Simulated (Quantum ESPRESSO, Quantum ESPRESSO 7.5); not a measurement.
# bismuthene, 1 layer, stepped through the field along the normal

Wanted: a table for bismuthene, 1 layer against the field along the normal, and what can be fitted to it.

Calculated with Quantum ESPRESSO 7.5; plane-wave DFT, PBE, GBRV ultrasoft pseudopotentials (geometry by pw.x at PBE-D3(BJ), GBRV ultrasoft).

### 1. The structure

The cell holds 2 atoms: 2 Bi. Cell: a = 4.340 Å, b = 4.340 Å, c = 18.740 Å, α = 90.0°, β = 90.0°, γ = 120.0°. It derives from Bi. Vacuum lies along c.

Set-up: Cell and atoms are relaxed without a field with a D3(BJ) correction and then held. Sawtooth field with dipole correction, 17 Å of vacuum in the starting cell, Fermi-Dirac smearing of 0.002 Ry; bands along a path at each field.

Members -0.05, 0.1, -0.1, 0.2, -0.2, 0.3 and -0.3 took the same steps and show in the table alone.

### 2. Relaxing cell and ions of the reference

What the set-up leaves free in this member is relaxed.

ref.relax.in

```
&control
  prefix = 'ref.relax'
  outdir = './out'
  pseudo_dir = './pseudo'
  nstep = 80
  forc_conv_thr = 0.0004
  calculation = 'vc-relax'
  etot_conv_thr = 1e-06
/
&system
  ibrav = 0
  nat = 2
  ntyp = 1
  ecutwfc = 50
  ecutrho = 250
  vdw_corr = 'grimme-d3'
  dftd3_version = 4
  occupations = 'smearing'
  smearing = 'fd'
  degauss = 0.004
/
&electrons
  conv_thr = 1e-09
  mixing_beta = 0.4
  electron_maxstep = 120
  mixing_mode = 'plain'
/
&ions
/
&cell
  cell_dofree = '2Dxy'
  press_conv_thr = 0.3
/
ATOMIC_SPECIES
  Bi  208.9804  bi_pbe_v1.uspp.F.UPF
CELL_PARAMETERS angstrom
  4.34000000000000 0.00000000000000 0.00000000000000
  -2.17000000000000 3.75855025242446 0.00000000000000
  0.00000000000000 0.00000000000000 18.74000000000000
ATOMIC_POSITIONS crystal
  Bi  0.666666666700 0.333333333300 0.453575240128
  Bi  0.333333333300 0.666666666700 0.546424759872
K_POINTS automatic
  6 6 1 0 0 0
```

The run is started by

```sh
> OMP_NUM_THREADS=1 mpirun -n 4 pw.x -nk 2 -in ref.relax.in > ref.relax.out
```

The program printed:

```text
Program PWSCF v.7.5 starts
[citation notice left out]

     Parallel version (MPI & OpenMP), running on       4 processor cores
     Number of MPI processes:                 4
     Threads/MPI process:                     1

     MPI processes distributed on     1 nodes
[...]
Current dimensions of program PWSCF are:
     Max number of different atomic species (ntypx) = 10
     Max number of k-points (npk) =  40000
     Max angular momentum in pseudopotentials (lmaxx) =  4
     Message from routine setup:
     using ibrav=0 with symmetry is DISCOURAGED, use correct ibrav instead

     K-points division:     npool     =       2
     R & G space division:  proc/nbgrp/npool/nimage =       2
     Subspace diagonalization in iterative solution of the eigenvalue problem:
     a serial algorithm will be used

     Parallelization info
     --------------------
     sticks:   dense  smooth     PW     G-vecs:    dense   smooth      PW
     Min         579     462    132                68867    49238    7569
     Max         580     463    133                68886    49249    7576
     Sum        1159     925    265               137753    98487   15145

     Using Slab Decomposition

     bravais-lattice index     =            0
     lattice parameter (alat)  =       8.2014  a.u.
     unit-cell volume          =    2062.8910 (a.u.)^3
     number of atoms/cell      =            2
     number of atomic types    =            1
     number of electrons       =        30.00
     number of Kohn-Sham states=           19
     kinetic-energy cutoff     =      50.0000  Ry
     charge density cutoff     =     250.0000  Ry
     scf convergence threshold =      1.0E-09
     mixing beta               =       0.4000
     number of iterations used =            8  plain     mixing
     energy convergence thresh.=      1.0E-06
     force convergence thresh. =      4.0E-04
     press convergence thresh. =      3.0E-01
     Exchange-correlation= SLA  PW   PBE  PBE
                           (   1   4   3   4   0   0   0)
     nstep                     =           80

     celldm(1)=   8.201411  celldm(2)=   0.000000  celldm(3)=   0.000000
     celldm(4)=   0.000000  celldm(5)=   0.000000  celldm(6)=   0.000000

     crystal axes: (cart. coord. in units of alat)
               a(1) = (   1.000000   0.000000   0.000000 )
               a(2) = (  -0.500000   0.866025   0.000000 )
               a(3) = (   0.000000   0.000000   4.317972 )

     reciprocal axes: (cart. coord. in units 2 pi/alat)
               b(1) = (  1.000000  0.577350 -0.000000 )
               b(2) = (  0.000000  1.154701  0.000000 )
               b(3) = (  0.000000 -0.000000  0.231590 )

     PseudoPot. # 1 for Bi read from file:
     ./pseudo/bi_pbe_v1.uspp.F.UPF
     Pseudo is Ultrasoft + core correction, Zval = 15.0
     Generated by new atomic code, or converted to UPF format
     Using radial grid of  899 points,  6 beta functions with:
                l(1) =   0
                l(2) =   0
                l(3) =   1
                l(4) =   1
                l(5) =   2
                l(6) =   2
     Q(r) pseudized with  6 coefficients,  rinner =    1.000   1.000   1.000
                                                       1.000   1.000

     atomic species   valence    mass     pseudopotential
     Bi               15.00   208.98040     Bi( 1.00)

     12 Sym. Ops., with inversion, found

   Cartesian axes

     site n.     atom                  positions (alat units)
         1        Bi     tau(   1) = (   0.5000000   0.2886751   1.9585253  )
         2        Bi     tau(   2) = (  -0.0000000   0.5773503   2.3594470  )

     --------------------------------------------
     DFT-D3 Dispersion Correction (3-body terms):
     --------------------------------------------
       Reference C6 values for interpolation:

         atom   Coordination number   C6
         Bi         0.000          1235.06
         Bi         0.982          1188.09
         Bi         1.966          1132.10
         Bi         2.950          1067.76

       Values used:

         atom   Coordination number  R0_AB[au]  C6      C8
         Bi         3.290            3.890   1067.85 147328.28
         Bi         3.290            3.890   1067.85 147328.28

         Molecular C6 ( Ry / a.u.^6 ) =      4271.41

     number of k points=     7  Fermi-Dirac smearing, width (Ry)=  0.0040
                       cart. coord. in units 2pi/alat
        k(    1) = (   0.0000000   0.0000000   0.0000000), wk =   0.0555556
        k(    2) = (   0.0000000   0.1924501   0.0000000), wk =   0.3333333
        k(    3) = (   0.0000000   0.3849002   0.0000000), wk =   0.3333333
        k(    4) = (   0.0000000  -0.5773503   0.0000000), wk =   0.1666667
        k(    5) = (   0.1666667   0.2886751   0.0000000), wk =   0.3333333
        k(    6) = (   0.1666667   0.4811252   0.0000000), wk =   0.6666667
        k(    7) = (   0.3333333   0.5773503   0.0000000), wk =   0.1111111

     Dense  grid:   137753 G-vectors     FFT dimensions: (  45,  45, 180)

     Smooth grid:    98487 G-vectors     FFT dimensions: (  40,  40, 160)

     Estimated max dynamical RAM per process >     161.76 MB

     Estimated total dynamical RAM >     613.39 MB

     Check: negative core charge=   -0.000002

     Initial potential from superposition of free atoms

     starting charge      27.9999, renormalised to      30.0000

     negative rho (up, down):  8.702E-02 0.000E+00
     Starting wfcs are   18 randomized atomic wfcs +    1 random wfcs

     total cpu time spent up to now is        0.7 secs

     per-process dynamical memory:    58.2 Mb

     Self-consistent Calculation

     iteration #  1     ecut=    50.00 Ry     beta= 0.40
     Davidson diagonalization with overlap
     ethr =  1.00E-02,  avg # of iterations =  8.7

     negative rho (up, down):  8.137E-02 0.000E+00

     total cpu time spent up to now is        1.8 secs

     total energy              =    -370.42867603 Ry
     estimated scf accuracy    <       1.46523756 Ry

     iteration #  2     ecut=    50.00 Ry     beta= 0.40
[...]
negative rho (up, down):  8.217E-02 0.000E+00

[...]
total energy              =    -370.52890096 Ry
     estimated scf accuracy    <       0.13107715 Ry

     iteration #  3     ecut=    50.00 Ry     beta= 0.40
[...]
negative rho (up, down):  8.351E-02 0.000E+00

[...]
total energy              =    -370.56055700 Ry
     estimated scf accuracy    <       0.00597827 Ry

[...]
number of bfgs steps    =   2

     enthalpy           old  =    -370.5622013548 Ry
     enthalpy           new  =    -370.5622705579 Ry

     CASE: enthalpy          _new < enthalpy          _old

     new trust radius        =       0.0093614375 bohr
     new conv_thr            =            3.7E-11 Ry

     new unit-cell volume =   2054.27227 a.u.^3 (   304.41174 Ang^3 )
     density =      2.27994 g/cm^3

CELL_PARAMETERS (angstrom)
   4.330924298  -0.000000000   0.000000000
  -2.165462149   3.750690464   0.000000000
   0.000000000   0.000000000  18.740000000

ATOMIC_POSITIONS (crystal)
Bi               0.6666666667        0.3333333333        0.4541106412
Bi               0.3333333333        0.6666666667        0.5458893588

[...]
NEW-OLD atomic charge density approx. for the potential
     New effective cutoffs (rho, wfc):  250.89   50.21

     Check: negative core charge=   -0.000002

     negative rho (up, down):  8.848E-02 0.000E+00

     total cpu time spent up to now is       30.8 secs

     per-process dynamical memory:    65.8 Mb

[...]
!    total energy              =    -370.56231995 Ry
[...]
Total force =     0.001783     Total SCF correction =     0.000001
[...]
number of bfgs steps    =   3
[...]
new trust radius        =       0.0074154586 bohr
[...]
!    total energy              =    -370.56234122 Ry
[...]
Total force =     0.003386     Total SCF correction =     0.000021
[...]
number of bfgs steps    =   4
[...]
new trust radius        =       0.0081570044 bohr
[...]
!    total energy              =    -370.56236570 Ry
[...]
Total force =     0.004174     Total SCF correction =     0.000003
[...]
number of bfgs steps    =   5
[...]
new trust radius        =       0.0122355066 bohr
[...]
!    total energy              =    -370.56240323 Ry
[...]
Total force =     0.004667     Total SCF correction =     0.000043
[...]
number of bfgs steps    =   6
[...]
new trust radius        =       0.0183532600 bohr
[...]
!    total energy              =    -370.56245546 Ry
[...]
Total force =     0.004417     Total SCF correction =     0.000054
[...]
number of bfgs steps    =   7
[...]
new trust radius        =       0.0275298899 bohr
[...]
!    total energy              =    -370.56250938 Ry
[...]
Total force =     0.003121     Total SCF correction =     0.000007
[...]
number of bfgs steps    =   8
[...]
new trust radius        =       0.0129630943 bohr
[...]
!    total energy              =    -370.56252451 Ry
[...]
Total force =     0.001271     Total SCF correction =     0.000003
[...]
number of bfgs steps    =   9
[...]
new trust radius        =       0.0018562757 bohr
[...]
!    total energy              =    -370.56252687 Ry
[...]
Total force =     0.000378     Total SCF correction =     0.000001
[...]
number of bfgs steps    =  10
[...]
new trust radius        =       0.0021297139 bohr
[...]
!    total energy              =    -370.56252728 Ry
[...]
Total force =     0.000002     Total SCF correction =     0.000006
[...]
Self-consistent Calculation

     iteration #  1     ecut=    50.00 Ry     beta= 0.40
     Davidson diagonalization with overlap
     c_bands:  2 eigenvalues not converged
     c_bands:  2 eigenvalues not converged
     c_bands:  2 eigenvalues not converged
     c_bands:  1 eigenvalues not converged
     ethr =  1.00E-06,  avg # of iterations = 20.0

     negative rho (up, down):  8.096E-02 0.000E+00

     total cpu time spent up to now is      106.4 secs

     total energy              =    -370.34878452 Ry
     estimated scf accuracy    <       1.62450708 Ry

[...]
iteration # 14     ecut=    50.00 Ry     beta= 0.40
[...]
negative rho (up, down):  8.500E-02 0.000E+00

[...]
End of self-consistent calculation

          k = 0.0000 0.0000 0.0000 ( 11989 PWs)   bands (ev):

   -23.5074 -23.5074 -23.3747 -23.3747 -23.3556 -23.1939 -23.1939 -23.1760
   -23.0766 -23.0766 -13.3213  -9.3375  -1.7447  -0.7986  -0.7986  -0.2377
     1.7580   2.5990   2.7913

          k = 0.0000 0.1947 0.0000 ( 11998 PWs)   bands (ev):

   -23.5036 -23.4847 -23.3753 -23.3599 -23.3443 -23.2035 -23.1977 -23.1796
   -23.1068 -23.0781 -13.0681  -9.4325  -2.5758  -1.6892  -1.3115   0.4208
     1.6398   2.1428   2.9391

          k = 0.0000 0.3893 0.0000 ( 12068 PWs)   bands (ev):

   -23.4961 -23.4241 -23.3796 -23.3216 -23.3086 -23.2312 -23.2201 -23.1914
   -23.1729 -23.0812 -12.3785  -9.8870  -3.7930  -2.1036  -2.0076   0.0830
     1.8179   2.3770   3.7427

          k =-0.0000-0.5840 0.0000 ( 12070 PWs)   bands (ev):

   -23.4923 -23.3893 -23.3616 -23.2782 -23.2692 -23.2688 -23.2549 -23.2487
   -23.1774 -23.0827 -11.7633 -10.4429  -4.0294  -2.6131  -2.2788   0.5329
     1.2588   2.3629   3.9191

          k = 0.1686 0.2920 0.0000 ( 12039 PWs)   bands (ev):

   -23.4980 -23.4422 -23.3671 -23.3543 -23.3105 -23.2291 -23.2001 -23.1870
   -23.1580 -23.0820 -12.5903  -9.7138  -3.3424  -2.6450  -1.7008   0.8575
     1.4634   2.2763   3.6328

          k = 0.1686 0.4866 0.0000 ( 12043 PWs)   bands (ev):

   -23.4924 -23.3772 -23.3621 -23.3218 -23.2737 -23.2620 -23.2396 -23.2204
   -23.1874 -23.0868 -11.8052 -10.3669  -3.8780  -3.0906  -2.3319   0.9322
     1.5111   2.0696   4.4038

[...]
the Fermi energy is    -0.4996 ev

!    total energy              =    -370.56254548 Ry
     estimated scf accuracy    <          2.8E-12 Ry
     smearing contrib. (-TS)   =      -0.00002262 Ry
     internal energy E=F+TS    =    -370.56252286 Ry

     The total energy is F=E-TS. E is the sum of the following terms:
     one-electron contribution =    -888.84954613 Ry
     hartree contribution      =     451.16005726 Ry
     xc contribution           =    -129.19958525 Ry
     ewald contribution        =     196.35951227 Ry
     DFT-D3 Dispersion         =      -0.03296100 Ry

     convergence has been achieved in  14 iterations

     negative rho (up, down):  8.500E-02 0.000E+00

     Forces acting on atoms (cartesian axes, Ry/au):

     atom    1 type  1   force =     0.00000000    0.00000000   -0.00001281
     atom    2 type  1   force =    -0.00000000   -0.00000000    0.00001281

     Total force =     0.000018     Total SCF correction =     0.000011
     SCF correction compared to forces is large: reduce conv_thr to get better values

     Computing stress (Cartesian axis) and pressure

     negative rho (up, down):  8.500E-02 0.000E+00
          total   stress  (Ry/bohr**3)                   (kbar)     P=        0.03
   0.00000027   0.00000000   0.00000000            0.04        0.00        0.00
   0.00000000   0.00000027   0.00000000            0.00        0.04        0.00
   0.00000000   0.00000000   0.00000004            0.00        0.00        0.01

[...]
=------------------------------------------------------------------------------=
   JOB DONE.
=------------------------------------------------------------------------------=
```

Wall time 2 min (4 MPI ranks of Arm Neoverse V2, shared host); peak memory 0.77 GiB.

The steps of the relaxation:

```csv
step,energy less that of the first step (eV),largest force (eV/Å),volume (Å³)
1,0.0000,0.1459,305.69
2,-0.0011,0.0941,305.43
3,-0.0021,0.0379,305.04
4,-0.0027,0.0324,304.41
5,-0.0030,0.0616,303.91
6,-0.0034,0.0759,303.37
7,-0.0039,0.0848,302.55
8,-0.0046,0.0803,301.32
9,-0.0053,0.0567,299.48
10,-0.0055,0.0231,298.62
11,-0.0055,0.0069,298.65
12,-0.0056,0.0000,298.80
13,-0.0058,0.0003,298.80
```

```
cell as run  before  after  change
      a (Å)   4.340  4.291  -1.1 %
      b (Å)   4.340  4.291  -1.1 %
```

Final coordinates:

```
CELL_PARAMETERS angstrom
4.29078 0.00000 0.00000
-2.14539 3.71593 0.00000
0.00000 0.00000 18.74000
ATOMIC_POSITIONS crystal
Bi 0.66667 0.33333 0.45358
Bi 0.33333 0.66667 0.54642
```

 The last row is no step: it is a fresh SCF in the final cell with a new plane-wave basis, -0 meV from the row before.

Read from the output:

| Item | Value |
| --- | --- |
| free energy | -5041.7603 eV |
| energy at zero smearing | -5041.7601 eV |
| Fermi energy | -0.4996 eV |

[end of part 1 of 4]

[Logs are printed without paths, hosts, clocks, repeated set-up lines and the standing remarks that a program may print on its own settings, such as how far it seeks lower states.]

[Hosts, paths, dates, database ids (printed as entryN), source tags and the programs' standing remarks are cut or masked in the printed files.]

[Maps of the electrostatic potential energy from the unnamed code leave out the sawtooth potential of an applied field or a dipole correction, so their vacuum need not be flat; planar profiles and work functions include it.]
